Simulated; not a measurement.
**Phonons of Au(111) film of 3 layers**

Question: is the lattice of Au(111) film of 3 layers stable, and if so, what are its coupling constant and resistivity?

Main program and level: unnamed code; DFT PBEsol, scalar-relativistic, plane waves, PAW.

### 1. Set-up

The cell holds 3 atoms: 3 Au. Its edges and angles: a = 2.885 Å, b = 2.885 Å, c = 15.711 Å, α = 90.0°, β = 90.0°, γ = 120.0°. It derives from Au. Vacuum lies along c.

### 2. Relaxing cell and atoms

Lattice constant and positions set the bands and the force constants, so the cell is relaxed first.

The input, input.yaml:

```yaml
crystal:
  lattice:
    - [2.885, 0.0, 0.0]
    - [-1.4425, 2.49848, 0.0]
    - [0.0, 0.0, 15.71118]
  atoms:
    - { symbol: Au, position: [0.0, 0.0, 0.35006923] }
    - { symbol: Au, position: [0.33333333, 0.66666667, 0.5] }
    - { symbol: Au, position: [0.66666667, 0.33333333, 0.64993077] }
  periodic: [true, true, false]
kpoints:
  mp_grid: { grid: [12, 12, 1] }
hamiltonian:
  xc: pbesol
scf:
  occupations: { method: gaussian, width: 0.1 }
output:
  forces: true
  stress: true
  eigenvalues: true
  write_density: true
  write_potential: true
  elf: true
  volumetric_format: npy
relax:
  adjacent_minimum: "off"
  f_tol: 0.005
  max_steps: 80
  cell: { stress_2d_tol: 0.02 }
```

Started as:

```console
dft run input.yaml --threads 4 --pin off --max-ram 16384MiB --backend cpu --events-out ev --progress --plain --runs-dir out
```

Numbers of over 12 decimals in the logs are rounded to 6 here.

Output:

```text
Warning: crystal.periodic: the lattice vector that does not repeat stood 0.000° off the slab's normal, 15.711 Å along it as the deck builds it. The run solves the slab on a vector along the normal, 33.222 Å long, with every atom where it was (on the deck's vector they left 11.00 Å outside them, and the widest stretch free of ions among them is 2.36 Å). A fractional position that the run reports is one of the run's ce [...]
crystal.periodic: the lattice vector that does not repeat stood 0.000° off the slab's normal, 15.711 Å along it as the deck builds it. The run solves the slab on a vector along the normal, 33.222 Å long, with every atom where it was (on the deck's vector they left 11.00 Å outside them, and the widest stretch free of ions among them is 2.36 Å). A fractional position that the run reports is one of the run's cell, which [...]
Engine: dft, aarch64-unknown-linux-gnu
Pseudopotentials: kind: paw
Pseudopotential: Au, paw, valence charge 19, recommended cutoff 420 eV (normal), Au.paw
Functional definition: PBEsol
  exchange = pbesol_x
  correlation = pbesol_c
Crystal: 3 atoms, lattice volume = 239.471 Å³
Basis set: ecut = 420 eV, 4635 PW (Γ), exchange–correlation on 40×40×450 points (8 copies of the dense FFT grid, shifted against one another)
Bands: 35, of which v1, the nominal top of the filled ones, is band 29 counted from 1 (28 counted from 0)
Symmetry: 12 space group operations
Space group: P-3m1 (ITA 164), of the structure as read, at distance tolerance 6.2e-5 Å
k-points: 19 of 144
Non-local potential: Au, projectors of the file, l = 0: 3, l = 1: 2, l = 2: 2, l = 3: 1
PAW form: soft (Blöchl's): semilocal exchange-correlation on the pseudo side does not see the compensation charge
PAW frozen core: Au, regenerated for the run's functional, and the local potential with it (the file was generated under x = pbe(κ = 0.804, μ = 0.219515), c = pbe(β = 0.066725))
PAW one-centre angular grid: Au, 590 points (default); XC on 64 Gauss nodes
Initial density: superposition of atomic densities (neutral atoms: chi_scale 0, normalization atom), corrected by the library's trained network
Initial wavefunctions: pseudopotential atomic-orbital guess
Functional: x = pbesol(κ = 0.804, μ = 0.123457), c = pbesol(β = 0.046)
SCF iter   1: F=—  HF=-39020.406892 eV  |F-HF|=—  |Δ(HF+E_count)|=         —  Δρ=3.95e-3  dr2=1.30e-1  ethr=1.77e-3  ⟨swp⟩=16.2  Hψ=5357  notcnv=0  defer=6
preconditioner: auto → LDOS  [insulator: Δε(μ)=0.241 eV  Ē_g=9.047 eV  σ=0.100 eV  W_gap=0.81  n_scr=22 (ndim 8)  ℏωp=13.8 eV  f_vac=0.742  D(μ)=1.12/eV (n_scr^D=8)  ε∞_Penn≈3.3  β→1.0]
SCF iter   2: F=—  HF=-39020.404081 eV  |F-HF|=—  |Δ(HF+E_count)|=   2.81e-3  Δρ=4.08e-3  dr2=6.97e-2  ethr=2.29e-4  ⟨swp⟩=3.3  Hψ=1685  notcnv=0  defer=27
SCF iter   3: F=—  HF=-39020.389053 eV  |F-HF|=—  |Δ(HF+E_count)|=   1.50e-2  Δρ=6.16e-4  dr2=4.17e-3  ethr=1.22e-4  ⟨swp⟩=2.6  Hψ=1148  notcnv=0  defer=27
SCF iter   4: F=—  HF=-39020.389144 eV  |F-HF|=—  |Δ(HF+E_count)|=   9.09e-5  Δρ=5.62e-4  dr2=8.24e-4  ethr=7.32e-6  ⟨swp⟩=3.5  Hψ=1587  notcnv=0  defer=27
SCF iter   5: F=—  HF=-39020.388910 eV  |F-HF|=—  |Δ(HF+E_count)|=   2.35e-4  Δρ=1.53e-4  dr2=6.33e-5  ethr=1.45e-6  ⟨swp⟩=3.3  Hψ=1427  notcnv=0  defer=27
SCF iter   6: F=—  HF=-39020.388887 eV  |F-HF|=—  |Δ(HF+E_count)|=   2.28e-5  Δρ=1.32e-4  dr2=3.25e-5  ethr=1.11e-7  ⟨swp⟩=3.2  Hψ=1544  notcnv=0  defer=27
SCF iter   7: F=—  HF=-39020.388878 eV  |F-HF|=—  |Δ(HF+E_count)|=   9.43e-6  Δρ=4.31e-5  dr2=3.25e-6  ethr=5.70e-8  ⟨swp⟩=3.4  Hψ=1454  notcnv=0  defer=27
SCF iter   8: F=—  HF=-39020.388877 eV  |F-HF|=—  |Δ(HF+E_count)|=   1.06e-6  Δρ=1.15e-5  dr2=3.01e-7  ethr=5.70e-9  ⟨swp⟩=3.7  Hψ=1516  notcnv=0  defer=27
iter 9 did not close the SCF: its close was put off until two iterations running show no level that it waits for move by more than its bar (scf_convergence_deferred on its scf_iter line)
SCF iter   9: F=-39020.388876 eV  HF=-39020.388876 eV  |F-HF|=8.29e-10  |Δ(HF+E_count)|=   7.21e-8  Δρ=1.87e-6  dr2=7.85e-9  ethr=1.75e-10  ⟨swp⟩=30.8  Hψ=8279  notcnv=0
iter 10 did not close the SCF: its close was put off until two iterations running show no level that it waits for move by more than its bar (scf_convergence_deferred on its scf_iter line)
SCF iter  10: F=-39020.388876 eV  HF=-39020.388876 eV  |F-HF|=2.33e-9  |Δ(HF+E_count)|=  6.40e-10  Δρ=2.44e-7  dr2=5.28e-11  ethr=1.38e-11  ⟨swp⟩=12.5  Hψ=5722  notcnv=0
SCF iter  11: F=-39020.388876 eV  HF=-39020.388876 eV  |F-HF|=2.40e-10  |Δ(HF+E_count)|=   2.44e-9  Δρ=4.36e-8  dr2=2.11e-12  ethr=1.00e-12  ⟨swp⟩=10.8  Hψ=4714  notcnv=0
SCF 1 converged in 11 iterations: F = -39020.388876 eV  dr2 = 2.11e-12
  greatest PAW one-centre occupation: 1.001 electrons in one spin orbital (limit 2), on the Au atom at site 1 (counted from 0), in its partial waves of l = 0
relax step   1: F+E_penalty+E_count = -39020.38887645 eV  Δ(F+E_penalty+E_count) = +0.000e0 eV  max|allowed force component| = 1.358e-1 eV/Å  Δτ_max = 0.0000 Å  P = -7.000 N/m  Ω = 239.471 Å³  fix = [c, alpha, beta]  reactions: c -0.000 N/m  (11 SCF iters, accepted)
Crystal: 3 atoms, lattice volume = 217.538 Å³
Basis set: ecut = 420 eV, 4245 PW (Γ), exchange–correlation on 40×40×450 points (8 copies of the dense FFT grid, shifted against one another)
Initial density: handed on by an earlier stage of this run
Initial wavefunctions: those handed on with the density
iter 1 solved again at ethr=9.33e-5 eV; its pass at ethr=3.10e-3 eV (dr2=5.32e-2 eV) is discarded
SCF iter   1: F=—  HF=-39020.538192 eV  |F-HF|=—  |Δ(HF+E_count)|=         —  Δρ=5.86e-3  dr2=5.51e-2  ethr=9.33e-5  ⟨swp⟩=2.7  Hψ=5641  notcnv=0
preconditioner: auto → LDOS  [insulator: Δε(μ)=0.421 eV  Ē_g=9.709 eV  σ=0.100 eV  W_gap=0.55  n_scr=22 (ndim 8)  ℏωp=14.5 eV  f_vac=0.735  D(μ)=0.93/eV (n_scr^D=8)  ε∞_Penn≈3.2  β→1.0]
SCF iter   2: F=—  HF=-39020.543087 eV  |F-HF|=—  |Δ(HF+E_count)|=   4.90e-3  Δρ=4.45e-3  dr2=8.10e-2  ethr=9.33e-5  ⟨swp⟩=3.2  Hψ=1668  notcnv=0
SCF iter   3: F=—  HF=-39020.521111 eV  |F-HF|=—  |Δ(HF+E_count)|=   2.20e-2  Δρ=8.32e-4  dr2=1.37e-3  ethr=9.33e-5  ⟨swp⟩=2.9  Hψ=1466  notcnv=0  defer=9
SCF iter   4: F=—  HF=-39020.521276 eV  |F-HF|=—  |Δ(HF+E_count)|=   1.65e-4  Δρ=2.97e-4  dr2=1.98e-4  ethr=2.40e-6  ⟨swp⟩=3.5  Hψ=1726  notcnv=0  defer=13
SCF iter   5: F=—  HF=-39020.521176 eV  |F-HF|=—  |Δ(HF+E_count)|=   1.00e-4  Δρ=8.62e-5  dr2=7.43e-6  ethr=3.47e-7  ⟨swp⟩=3.7  Hψ=1475  notcnv=0  defer=13
SCF iter   6: F=—  HF=-39020.521181 eV  |F-HF|=—  |Δ(HF+E_count)|=   5.13e-6  Δρ=1.91e-5  dr2=1.50e-6  ethr=1.30e-8  ⟨swp⟩=3.2  Hψ=1533  notcnv=0  defer=13
[...]
SCF iter  10: F=-39020.534086 eV  HF=-39020.534086 eV  |F-HF|=4.80e-10  |Δ(HF+E_count)|=   2.98e-9  Δρ=2.08e-7  dr2=8.07e-11  ethr=3.58e-12  ⟨swp⟩=12.4  Hψ=5656  notcnv=0
SCF 3 converged in 10 iterations: F = -39020.534086 eV  dr2 = 8.07e-11
relax step   3: F+E_penalty+E_count = -39020.53408634 eV  Δ(F+E_penalty+E_count) = -1.291e-2 eV  max|allowed force component| = 1.826e-1 eV/Å  Δτ_max = 0.0954 Å  P = -2.379 N/m  Ω = 223.465 Å³  energy of the carried Pulay correction = +1.008e-3 eV  fix = [c, alpha, beta]  reactions: c -0.000 N/m  (10 SCF iters, dr2 threshold 3.00e-7 eV, accepted)
[...]
relax step   4: F+E_penalty+E_count = -39020.54895156 eV  Δ(F+E_penalty+E_count) = -1.487e-2 eV  max|allowed force component| = 1.633e-2 eV/Å  Δτ_max = 0.0605 Å  P = -0.266 N/m  Ω = 222.485 Å³  energy of the carried Pulay correction = +1.072e-3 eV  fix = [c, alpha, beta]  reactions: c -0.000 N/m  (7 SCF iters, dr2 threshold 3.00e-7 eV, accepted)
[...]
relax step   5: F+E_penalty+E_count = -39020.54908451 eV  Δ(F+E_penalty+E_count) = -1.329e-4 eV  max|allowed force component| = 2.013e-3 eV/Å  Δτ_max = 0.0051 Å  P = +0.014 N/m  Ω = 222.295 Å³  energy of the carried Pulay correction = +1.085e-3 eV  fix = [c, alpha, beta]  reactions: c +0.000 N/m  (6 SCF iters, dr2 threshold 8.19e-8 eV, accepted)
[...]
relax step   6: F+E_penalty+E_count = -39020.54786247 eV  Δ(F+E_penalty+E_count) = +1.222e-3 eV  max|allowed force component| = 2.053e-3 eV/Å  Δτ_max = 0.0000 Å  P = +0.022 N/m  Ω = 222.295 Å³  fix = [c, alpha, beta]  reactions: c +0.000 N/m  stress off target by 2.21e-2 N/m on what of the cell is left free  SCF on the basis re-selected at this cell (its energy is not comparable with the rows above)  (8 SCF iters)
[...]
relax step   7: F+E_penalty+E_count = -39020.54786362 eV  Δ(F+E_penalty+E_count) = -1.155e-6 eV  max|allowed force component| = 6.271e-5 eV/Å  Δτ_max = 0.0007 Å  P = +0.001 N/m  Ω = 222.300 Å³  energy of the carried Pulay correction = -3.702e-7 eV  fix = [c, alpha, beta]  reactions: c +0.000 N/m  (8 SCF iters, accepted)
iter 1 solved again at ethr=4.98e-7 eV; its pass at ethr=3.10e-3 eV (dr2=2.84e-4 eV) is discarded
SCF iter   1: F=—  HF=-39020.547885 eV  |F-HF|=—  |Δ(HF+E_count)|=         —  Δρ=2.96e-6  dr2=5.77e-9  ethr=4.98e-7  ⟨swp⟩=5.9  Hψ=8249  notcnv=0
eigensolver tolerance schedule: the retry pair's looser diagonalisation over-reported the residual by 49172.46 of it (diagonalisation noise at an unbounded share of the residual, at the tolerance the schedule requests for it); recorded, not acted on — ethr = c·dr2/N_el stays at c = 1.0e-1
preconditioner: auto → LDOS  [insulator: Δε(μ)=0.113 eV  Ē_g=9.560 eV  σ=0.100 eV  W_gap=0.54  n_scr=22 (ndim 8)  ℏωp=14.3 eV  f_vac=0.733  D(μ)=0.89/eV (n_scr^D=8)  ε∞_Penn≈3.2  β→1.0]
SCF iter   2: F=—  HF=-39020.547864 eV  |F-HF|=—  |Δ(HF+E_count)|=   2.04e-5  Δρ=3.41e-6  dr2=1.43e-8  ethr=1.01e-11  ⟨swp⟩=8.0  Hψ=3357  notcnv=0
SCF iter   3: F=—  HF=-39020.547864 eV  |F-HF|=—  |Δ(HF+E_count)|=   1.01e-9  Δρ=1.74e-6  dr2=1.35e-9  ethr=1.01e-11  ⟨swp⟩=3.7  Hψ=1438  notcnv=0
SCF iter   4: F=—  HF=-39020.547864 eV  |F-HF|=—  |Δ(HF+E_count)|=  8.00e-11  Δρ=1.25e-6  dr2=9.49e-10  ethr=2.37e-12  ⟨swp⟩=1.9  Hψ=877  notcnv=0
SCF iter   5: F=—  HF=-39020.547864 eV  |F-HF|=—  |Δ(HF+E_count)|=  1.31e-10  Δρ=8.74e-7  dr2=5.27e-10  ethr=1.66e-12  ⟨swp⟩=1.5  Hψ=768  notcnv=0
SCF iter   6: F=—  HF=-39020.547864 eV  |F-HF|=—  |Δ(HF+E_count)|=  4.66e-10  Δρ=3.59e-7  dr2=9.93e-11  ethr=1.00e-12  ⟨swp⟩=2.2  Hψ=996  notcnv=0
SCF iter   7: F=—  HF=-39020.547864 eV  |F-HF|=—  |Δ(HF+E_count)|=  6.55e-11  Δρ=4.42e-7  dr2=1.30e-10  ethr=1.00e-12  ⟨swp⟩=1.4  Hψ=794  notcnv=0
SCF iter   8: F=—  HF=-39020.547864 eV  |F-HF|=—  |Δ(HF+E_count)|=  1.67e-10  Δρ=3.48e-7  dr2=7.85e-11  ethr=1.00e-12  ⟨swp⟩=1.3  Hψ=734  notcnv=0
SCF iter   9: F=—  HF=-39020.547864 eV  |F-HF|=—  |Δ(HF+E_count)|=  3.42e-10  Δρ=2.15e-7  dr2=3.10e-11  ethr=1.00e-12  ⟨swp⟩=1.2  Hψ=707  notcnv=0
SCF iter  10: F=—  HF=-39020.547864 eV  |F-HF|=—  |Δ(HF+E_count)|=  3.42e-10  Δρ=2.91e-8  dr2=2.67e-12  ethr=1.00e-12  ⟨swp⟩=12.9  Hψ=5034  notcnv=0
SCF iter  11: F=-39020.547864 eV  HF=-39020.547864 eV  |F-HF|=8.73e-11  |Δ(HF+E_count)|=  8.73e-11  Δρ=1.31e-8  dr2=5.48e-13  ethr=1.00e-12  ⟨swp⟩=8.6  Hψ=3402  notcnv=0
SCF 8 converged in 11 iterations: F = -39020.547864 eV  dr2 = 5.48e-13
relax step   8: F+E_penalty+E_count = -39020.54786432 eV  Δ(F+E_penalty+E_count) = -7.008e-7 eV  max|allowed force component| = 6.303e-5 eV/Å  Δτ_max = 0.0000 Å  P = +0.001 N/m  Ω = 222.300 Å³  fix = [c, alpha, beta]  reactions: c +0.000 N/m  stress off target by 5.47e-4 N/m on what of the cell is left free  SCF on the basis re-selected at this cell (its energy is not comparable with the rows above)  (11 SCF iters)
basis re-selected at this cell: Δ(F+E_penalty+E_count) = -7.008e-7 eV, ΔP = -0.000 N/m vs the last step (what re-selecting the basis moved, of the pressure what is left beyond the Pulay correction that the steps carried, after the strain that the cell walked since its last selection, with what the two solves' SCF thresholds leave and, on support functions, any second-order correction that the steps lacked; it is no m [...]
SCF converged after 11 iterations
Free energy (F): -39020.547864 eV
Harris-Foulkes:  -39020.547864 eV  (|F-HF|=8.73e-11)
Internal energy: -39020.543419 eV  (E = F + TS)
E sigma→0 (E₀):  -39020.545642 eV
Entropy (-TS):   -0.004445 eV (-1.482 meV/atom)
Fermi energy:    -5.575876 eV
--- Per-component energies (eV) ---
  E_band       = -2090.028413
  E_kinetic    = 1814.386629
  E_local      = -264539.639113  (includes V_loc(G=0)·N_el)
  E_nonlocal   = 232.504976
  E_hartree    = 131158.435744
  E_xc         = -678.957180
  E_vxc        = -822.693639  (∫ρ·V_xc dr)
  E_paw        = -28697.340770  (= ΣΔE_a)
  E_vpaw       = -1091.463069  (= ΣTr[D̂ρ^β])
  E_aug_tail   = 0.004132  (compensation charges beyond the density's cutoff)
  E_ewald      = 121689.133726
  E_core_change = 0.928437  (= ΣΔE_core)
  E_smearing   = -0.004445  (= −TS)
  E_closure    = -0.000000  (closes the sum)
  Σ components = -39020.547864   (vs F -39020.547864, Δ=0.00e0)
--- Forces (eV/Å), atoms counted from 1 ---
  atom   1  Au     0.00000000     0.00000000     0.00006303
  atom   2  Au    -0.00000000    -0.00000000     0.00000000
  atom   3  Au    -0.00000000    -0.00000000    -0.00006303
  max |Σ_I F_I| component: 1.36e-20 eV/Å
--- 2D stress c σ (N/m, compression-positive) ---
        0.000547       0.000000       0.000000
        0.000000       0.000547      -0.000000
        0.000000      -0.000000       0.000000
  P = ½ c Tr σ = 0.0005 N/m
--- Band table (eV; the first three rows and the last of 19) ---
  k-point 0: bands = [... 25 lower, -7.5994, -7.5994, -7.3288, -7.3288, -7.2587, -5.4918, -0.7528 (-0.7541°), -0.1019 (-0.1401°), ... 2 higher]
  k-point 1: bands = [... 25 lower, -8.0417, -7.7339, -7.6255, -7.3367, -6.7709, -4.8228, -0.6162 (-0.6172°), 0.0826 (0.0435°), ... 2 higher]
  k-point 2: bands = [... 25 lower, -8.3860, -7.9154, -7.7052, -7.3602, -6.1880, -3.5402, -0.1984 (-0.1991°), 0.6344 (0.5933°), ... 2 higher]
  k-point 18: bands = [... 25 lower, -7.6739, -7.6100, -1.7837, -1.4480, -1.4480, 0.5894, 0.6252, 0.6252, ... 2 higher]
  ° read free of the cell's end (the report's vacuum.weakly_bound_levels)
--- Relaxed structure (6 steps of the walk, 6 accepted, 2 SCFs on fresh bases) ---
  F+E_penalty+E_count = -39020.54786432 eV   max|allowed force component| = 6.303e-5 eV/Å   (the final SCF, on the basis selected at the relaxed cell)
  cell:  # Å, volume = 222.2999 Å³
    - [2.779643, 0.0, 0]
    - [-1.389822, 2.407242, 0]
    - [0, 0, 33.222357]
  atoms:
    - { symbol: Au, position: [-6.644647680557198e-18, 0, 0.161050] }
    - { symbol: Au, position: [0.333333, 0.666667, 0.236455] }
    - { symbol: Au, position: [0.666667, 0.333333, 0.311860] }
```

Elapsed: 25 s, on 4 threads of Arm Neoverse V2, shared host; peak memory 0.6 GiB; 95 s of CPU time.

Relaxation path:

| step | energy less that of the first step (eV) | largest force component (eV/Å) | volume (Å³) |
| --- | --- | --- | --- |
| 1 | 0.0000 | 0.1358 | 239.47 |
| 2 | -0.1323 | 0.2141 | 217.54 |
| 3 | -0.1452 | 0.1826 | 223.46 |
| 4 | -0.1601 | 0.0163 | 222.49 |
| 5 | -0.1602 | 0.0020 | 222.29 |
| 6* | -0.1590 | 0.0021 | 222.29 |
| 7 | -0.1590 | 0.0001 | 222.30 |
| 8* | -0.1590 | 0.0001 | 222.30 |

Relaxation steps marked * repeat the geometry before them on a plane-wave basis chosen anew for their cell, so energy and pressure can jump there.

The run keeps the 12 symmetry operations that it works with, so distortions that break them were not tested.

```
cell as run  before  after  change
      a (Å)   2.885  2.780  -3.7 %
      b (Å)   2.885  2.780  -3.7 %
```

The atoms that moved most (Å, along periodic axes as changes of fractional coordinates times the final cell, across vacuum about the mean position):

```
atom     dx     dy      dz  length
 Au3  0.000  0.000   0.150   0.150
 Au1  0.000  0.000  -0.150   0.150
```

The relaxed structure:

```cif
data_structure
_symmetry_space_group_name_H-M 'P 1'
_symmetry_Int_Tables_number 1
_cell_length_a 2.7796
_cell_length_b 2.7796
_cell_length_c 33.2224
_cell_angle_alpha 90.000
_cell_angle_beta 90.000
_cell_angle_gamma 120.000
_cell_volume 222.30
loop_
_atom_site_label
_atom_site_type_symbol
_atom_site_fract_x
_atom_site_fract_y
_atom_site_fract_z
_atom_site_occupancy
Au1 Au 0.00000 0.00000 0.16105 1
Au2 Au 0.33333 0.66667 0.23645 1
Au3 Au 0.66667 0.33333 0.31186 1
```

Numbers from this step:

```yaml
metallic_on_mesh: yes
gap_on_the_k_mesh: 0 eV
```

ELF in the ca plane at fractional y = 0.333, with atoms of Au within 0.2 Å of it. It is the smooth field of the valence electrons, not physical close to the nuclei.

Ten even steps from '0' (0.00) to '9' (0.71), each cell a mean:
```
00000000001233333222333322467764321000000000
00000000001223332211233223579875421000000000
00000000001123332111223223589975421000000000
00000000001223332212233223578875321000000000
00000000001233443222344322356654321000000000
00000000001334554323455432234433210000000000
00000000012345555323466532233332210000000000
00000000001234554323455432234443210000000000
```
Columns run along c (16.0 Å, from fractional 0.00 to 0.48 of the cell), rows up along a (2.8 Å). Atoms in or near the plane, at fractional coordinates: Au at (0.31, 0.67).

Valence density in the ca plane at fractional y = 0.333, with atoms of Au within 0.2 Å of it. It is the smooth field of the valence electrons, not physical close to the nuclei.

Ten steps, logarithmic in the rise over the least value, from '0' (0 e/Å³) to '9' (13 e/Å³), each cell a mean:
```
00000000000012333212233222367753100000000000
00000000000012222111222222589974200000000000
00000000000011221111122222589985200000000000
00000000000012222111222222579974100000000000
00000000000113343212344322356652100000000000
00000000000124554222455422233331000000000000
00000000000124664323466421122221000000000000
00000000000124554222455422234432100000000000
```
Columns run along c (16.0 Å, from fractional 0.00 to 0.48 of the cell), rows up along a (2.8 Å). Atoms in or near the plane, at fractional coordinates: Au at (0.31, 0.67).

Electrostatic potential energy in the ca plane at fractional y = 0.333, with atoms of Au within 0.2 Å of it. With pseudopotentials it is smooth inside the atoms' cores, unlike the true potential.

Values in eV, 5 rows by 16 columns, each cell a mean:
```
  0   0   0   0  -3  -9  -4  -7  -7 -14 -45 -14  -1   0   0   0
  0   0   0   0  -2  -4  -2  -4  -4 -21 -49 -22  -1   0   0   0
  0   0   0   0  -3  -9  -4  -8  -8 -13 -44 -14  -1   0   0   0
  0   0   0   0  -6 -25  -7 -19 -18  -5 -12  -4   0   0   0   0
  0   0   0   0  -6 -26  -7 -18 -18  -5 -12  -3   0   0   0   0
```
Columns run along c (16.0 Å, from fractional 0.00 to 0.48 of the cell; values clipped at the 3rd and 97th percentile), rows up along a (2.8 Å). Atoms in or near the plane, at fractional coordinates: Au at (0.31, 0.67).

The relaxation ends with a largest force component of 6.3e-5 eV/Å.

(Part 1 of 3 ends here.)

[Logs are printed without paths, hosts, clocks, repeated set-up lines and the standing remarks that a program may print on its own settings, such as how far it seeks lower states.]

[Hosts, paths, dates, database ids (printed as entryN), source tags and the programs' standing remarks are cut or masked in the printed files.]
